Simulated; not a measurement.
## Bands, cutoff and cost in G0W0 for SnSeS (1T monolayer (Janus))

How do accuracy and time trade against each other in G0W0 on SnSeS (1T monolayer (Janus))?

Program: an electronic-structure code. Level of theory: G0W0 on PBE, plane waves, PAW; PAW set soft_1. Results are calculated unless marked as measured.

This is a report of a sequence of runs, with most program output left out.

## (1) The starting structure

The cell holds 3 atoms: 1 Sn, 1 S and 1 Se. Cell: a = 3.788 Å, b = 3.788 Å, c = 29.300 Å, α = 90.0°, β = 90.0°, γ = 120.0°. Vacuum lies along c.

The structure was relaxed with PBE. The runs that relaxed it are not among those shown. The Coulomb interaction is cut off across the vacuum.

## (2) 116 empty bands, screening to 27 eV

G0W0 replaces the xc potential by the self-energy, built once from these orbitals. Only a window of levels is corrected, while the sums run over the empty bands that the input names. This step takes PAW set soft_1 files.

input.yaml

```yaml
crystal:
  lattice:
    - [3.7883324457, 0.0, 0.0]
    - [-1.8941662229, 3.280792136, 0.0]
    - [0.0, 0.0, 29.3]
  atoms:
    - { symbol: Sn, position: [0.0, 0.0, 0.5026720531] }
    - { symbol: S, position: [0.3333333333, 0.6666666667, 0.5523797942] }
    - { symbol: Se, position: [0.6666666667, 0.3333333333, 0.4476202058] }
  periodic: [true, true, false]
kpoints:
  mp_grid: { grid: [6, 6, 1] }
hamiltonian:
  xc: pbe
  pseudopotentials: { kind: paw, paw: { folder: soft_1 } }
scf:
  occupations: { method: fixed }
gw:
  n_empty_bands: 116
  ecut_chi: 27.0
  qp_bands: [v2, c2]
  qp_kpoints: band_edges
  screening: { model: contour_deformation }
```

Started as:

```console
> dft run input.yaml --threads 8 --pin off --max-ram 17510MiB --backend cpu --events-out ev --progress --plain --runs-dir out
```

Run time: 22 s. Hardware: 8 threads of Arm Neoverse V1, shared host; peak memory 1.8 GiB.

Numbers from this step:

```yaml
bands_summed: 134
plane_waves_in_the_screening_matrix: 127
q_points_in_the_mesh: 36
g0w0_gap_on_the_mesh: 2.024 eV
k_of_the_valence_top: 0, 0, 0
k_of_the_conduction_bottom: 0, -0.5, 0
starting_gap_on_the_mesh: 0.9725 eV
z_at_the_valence_top: 0.7312
z_at_the_conduction_bottom: 0.7547
least_direct_g0w0_gap_on_the_computed_points: 2.476 eV
```

The gap on the mesh goes from 0.97 eV to 2.02 eV, a correction of +1.05 eV. The program marks an edge row as in doubt. Between the two edge states, bare exchange in place of the xc potential would open the gap by 5.40 eV, and correlation takes back 4.35 eV.

## (3) 328 empty bands, screening to 54 eV

Another rung: the empty bands reach about as high as the screening cutoff, so the two stay in balance.

Changes to input.yaml since step 2:

```diff
@@ -18,4 +18,4 @@
 gw:
-  n_empty_bands: 116
-  ecut_chi: 27.0
+  n_empty_bands: 328
+  ecut_chi: 54.0
   qp_bands: [v2, c2]
```

The job ended after 1.7 min (8 threads; peak memory 5 GiB; 13 min of CPU time).

Numbers from this step:

| Property | Result |
| --- | --- |
| bands summed | 346 |
| plane waves in the screening matrix | 323 |
| q-points in the mesh | 36 |
| G0W0 gap on the mesh | 2.035 eV |
| k of the valence top | 0, 0, 0 |
| k of the conduction bottom | 0, -0.5, 0 |
| starting gap on the mesh | 0.9725 eV |
| Z at the valence top | 0.7228 |
| Z at the conduction bottom | 0.7483 |
| least direct G0W0 gap on the computed points | 2.450 eV |

Against the run with 6×6×1 mesh, 116 empty bands, screening to 27 eV, PAW set soft_1 files, the gap moves by +0.011 eV.

## (4) 706 empty bands, screening to 90 eV

Changes to input.yaml since step 3:

```diff
@@ -17,5 +17,6 @@
   occupations: { method: fixed }
+  convergence: { dr2_threshold: 1.0e-10 }
 gw:
-  n_empty_bands: 328
-  ecut_chi: 54.0
+  n_empty_bands: 706
+  ecut_chi: 90.0
   qp_bands: [v2, c2]
```

Elapsed: 9.2 min, on 8 threads; peak memory 14 GiB.

Numbers from this step:

```yaml
bands_summed: 724
plane_waves_in_the_screening_matrix: 651
g0w0_gap_on_the_mesh: 2.074 eV
k_of_the_valence_top: 0, 0, 0
k_of_the_conduction_bottom: 0, -0.5, 0
starting_gap_on_the_mesh: 0.9725 eV
least_direct_g0w0_gap_on_the_computed_points: 2.466 eV
```

Against the run with 6×6×1 mesh, 328 empty bands, screening to 54 eV, PAW set soft_1 files, the gap moves by +0.04 eV.

## (5) Changing the k mesh: 3×3×1 mesh, 328 empty bands, screening to 54 eV, PAW set soft_1 files

Only the mesh changes. It samples the long-range screening, which converges on its own terms. Bands and cutoff differ from the step before, so it is read against an earlier run that matches them.

Changes to input.yaml since step 4:

```diff
@@ -11,3 +11,3 @@
 kpoints:
-  mp_grid: { grid: [6, 6, 1] }
+  mp_grid: { grid: [3, 3, 1] }
 hamiltonian:
@@ -17,6 +17,5 @@
   occupations: { method: fixed }
-  convergence: { dr2_threshold: 1.0e-10 }
 gw:
-  n_empty_bands: 706
-  ecut_chi: 90.0
+  n_empty_bands: 328
+  ecut_chi: 54.0
   qp_bands: [v2, c2]
```

It took 27 s on 8 threads; peak memory 2.4 GiB; 3 min of CPU time.

This step gave:

| Quantity | Value |
| --- | --- |
| bands summed | 346 |
| plane waves in the screening matrix | 323 |
| G0W0 gap on the mesh | 2.201 eV |
| k of the valence top | 0, 0, 0 |
| k of the conduction bottom | 0, 0.3333, 0 |
| starting gap on the mesh | 1.448 eV |
| least direct G0W0 gap on the computed points | 2.376 eV |

Against the run with 6×6×1 mesh, 328 empty bands, screening to 54 eV, PAW set soft_1 files, the gap moves by +0.17 eV, while the start moved by +0.48 eV. A band edge is found at another k point on this mesh.

## (6) Changing the k mesh: 9×9×1 mesh, 328 empty bands, screening to 54 eV, PAW set soft_1 files

Changes to input.yaml since step 5:

```diff
@@ -11,3 +11,3 @@
 kpoints:
-  mp_grid: { grid: [3, 3, 1] }
+  mp_grid: { grid: [9, 9, 1] }
 hamiltonian:
```

Elapsed: 5.7 min, on 8 threads; peak memory 5.2 GiB; 42 min of CPU time.

This step gave:

| Property | Result |
| --- | --- |
| bands summed | 346 |
| plane waves in the screening matrix | 323 |
| G0W0 gap on the mesh | 2.145 eV |
| k of the valence top | 0, 0, 0 |
| k of the conduction bottom | 0, 0.4444, 0 |
| starting gap on the mesh | 1.034 eV |
| least direct G0W0 gap on the computed points | 2.551 eV |

Against the run with 3×3×1 mesh, 328 empty bands, screening to 54 eV, PAW set soft_1 files, the gap moves by −0.06 eV, while the start moved by −0.41 eV. A band edge is found at another k point on this mesh.

## (7) Convergence and cost

Times are wall times on 8 threads of Arm Neoverse V1, shared host, good to a factor of about two.

| mesh | files | frequency | bands summed | cutoff (eV) | start (eV) | G0W0 (eV) | time | host memory (GiB) |
| --- | --- | --- | --- | --- | --- | --- | --- | --- |
| 6×6×1 | PAW set soft_1 | contour deformation | 134 | 27 | 0.973 | 2.024 | 22 s | 1.8 |
| 6×6×1 | PAW set soft_1 | contour deformation | 346 | 54 | 0.973 | 2.035 | 1.7 min | 5.0 |
| 6×6×1 | PAW set soft_1 | contour deformation | 724 | 90 | 0.973 | 2.074 | 9.2 min | 14 |
| 3×3×1 | PAW set soft_1 | contour deformation | 346 | 54 | 1.448 | 2.201 | 27 s | 2.4 |
| 9×9×1 | PAW set soft_1 | contour deformation | 346 | 54 | 1.034 | 2.145 | 5.7 min | 5.2 |

How the two edges are built up, in eV (the quasiparticle level is the starting level plus Σx plus Σc less Vxc):

| run | edge | start | Σx | Σc | Vxc | Z | QP |
| --- | --- | --- | --- | --- | --- | --- | --- |
| 134 bands | valence top | -6.25 | -17.53 | 2.01 | -15.46 | 0.73 | -6.31 |
| 134 bands | conduction bottom | -5.28 | -10.63 | -2.34 | -13.96 | 0.75 | -4.29 |
| 346 bands | valence top | -6.25 | -17.53 | 1.71 | -15.46 | 0.72 | -6.62 |
| 346 bands | conduction bottom | -5.28 | -10.63 | -2.63 | -13.96 | 0.75 | -4.58 |
| 724 bands | valence top | -6.25 | -17.53 | 1.46 | -15.46 | 0.72 | -6.86 |
| 724 bands | conduction bottom | -5.28 | -10.63 | -2.84 | -13.96 | 0.75 | -4.79 |

## (8) Results

| Item | Value |
| --- | --- |
| 134 bands, 27 eV | 2.024 eV |
| 346 bands, 54 eV | 2.035 eV |
| 724 bands, 90 eV | 2.074 eV |
| estimated limit in bands and cutoff | 2.11 eV |
| mesh and start | 6×6×1, PBE |

In words: A line in one over the bands through the two highest rungs gives 2.11 eV, +0.04 eV from the top rung; the pair below gives 2.04 eV, so the estimate is still climbing. The rungs stand 0.09 eV (134 bands), 0.08 eV (346 bands) and 0.04 eV (724 bands) from it. From 134 to 724 bands the gap moves by +0.05 eV while the time grows 25-fold. Σc changes by −0.55 eV at the valence top and −0.50 eV at the conduction bottom, so the levels themselves move more than the gap between them. On the 3×3×1 mesh in place of 6×6×1 the gap differs by +0.17 eV, of which +0.48 eV is already in the start. On the 9×9×1 mesh in place of 6×6×1 the gap differs by +0.11 eV, of which +0.06 eV is already in the start. The mesh in the plane is coarse for a sheet; gap and any exciton binding can still move on denser ones. The many-body steps are scalar-relativistic: spin-orbit coupling is not in them.

[Paths, hosts, dates, memory and timing lines, banners, echoed tables and standing remarks are left out of the program output.]

[Logs are printed without paths, hosts, clocks, repeated set-up lines and the standing remarks that a program may print on its own settings, such as how far it seeks lower states.]

[Runs of the session that timed out or met a known fault of the program may be left out.]

[Cells called generated may have been cut or substituted from an entry of the Crystallography Open Database or the Materials Project.]

[Hosts, paths, dates, database ids (printed as entryN), source tags and the programs' standing remarks are cut or masked in the printed files.]
